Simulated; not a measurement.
Computed results, one entry a study.

### Simulated STM of Be(0001)-(2x1)-Na surface alloy

The cell holds 8 atoms: 7 Be and 1 Na. Its edges and angles: a = 4.580 Å, b = 2.290 Å, c = 23.803 Å, α = 90.0°, β = 90.0°, γ = 60.0°. Vacuum lies along c.

```
method                                                                 : plane-wave DFT, PBE, built-in PAW; Tersoff-Hamann images (and 1 further level or step)
program                                                                : unnamed code
settings of one run                                                    : cutoff 420 eV, 18×30×1 k-mesh, Fermi-Dirac occupations, smearing width 0.05 eV, surface Be(0001)-(2x1)-Na surface alloy, biases (-0.05, -0.4, -1.2, 0.05, 0.4, 1.2) V, heights (3, 4.5) Å
cost                                                                   : 4 runs, 5.5 min in all on 2 threads of Arm Neoverse N1, shared host (the runs of this entry)
notes                                                                  : The program’s warnings: published levels not confirmed, symmetry narrowed by mesh and xc potential rough in thin density. Windows of 0.1 eV or less hold few states of the mesh, so their images are sensitive to sampling. The in-plane cell was held at the value typed in, not relaxed.
work function                                                          : 2.87 eV
filled states, sample bias -0.05 V, setpoint the mean density at 3 Å   : corrugation 0.21 Å, highest 1.1 Å off the nearest upper atom (Na)
filled states, sample bias -0.05 V, setpoint the mean density at 4.5 Å : corrugation 0.056 Å, highest over Na
filled states, sample bias -0.4 V, setpoint the mean density at 3 Å    : corrugation 0.21 Å, highest 1.1 Å off the nearest upper atom (Na)
filled states, sample bias -0.4 V, setpoint the mean density at 4.5 Å  : corrugation 0.056 Å, highest over Na
filled states, sample bias -1.2 V, setpoint the mean density at 3 Å    : corrugation 0.18 Å, highest 1.1 Å off the nearest upper atom (Na)
filled states, sample bias -1.2 V, setpoint the mean density at 4.5 Å  : corrugation 0.053 Å, highest over Na
empty states, sample bias +0.05 V, setpoint the mean density at 3 Å    : corrugation 0.22 Å, highest 1.1 Å off the nearest upper atom (Na)
empty states, sample bias +0.05 V, setpoint the mean density at 4.5 Å  : corrugation 0.059 Å, highest over Na
empty states, sample bias +0.4 V, setpoint the mean density at 3 Å     : corrugation 0.25 Å, highest 1.1 Å off the nearest upper atom (Na)
empty states, sample bias +0.4 V, setpoint the mean density at 4.5 Å   : corrugation 0.075 Å, highest over Na
empty states, sample bias +1.2 V, setpoint the mean density at 3 Å     : corrugation 0.34 Å, highest 1.1 Å off the nearest upper atom (Na)
empty states, sample bias +1.2 V, setpoint the mean density at 4.5 Å   : corrugation 0.13 Å, highest over Na
```

The bright spots lie over a point to the side of Na or, by bias and height, over Na in the filled states and over a point to the side of Na or, by bias and height, over Na in the empty states, with corrugations from 0.053 to 0.34 Å. Between 3 and 5 Å the density falls as exp(−2κz) with κ from 0.73 to 0.76 Å⁻¹, so the current drops by a factor of 4.3 to 4.6 per ångström.

[Logs are printed without paths, hosts, clocks, repeated set-up lines and the standing remarks that a program may print on its own settings, such as how far it seeks lower states.]

[Hosts, paths, dates, database ids (printed as entryN), source tags and the programs' standing remarks are cut or masked in the printed files.]
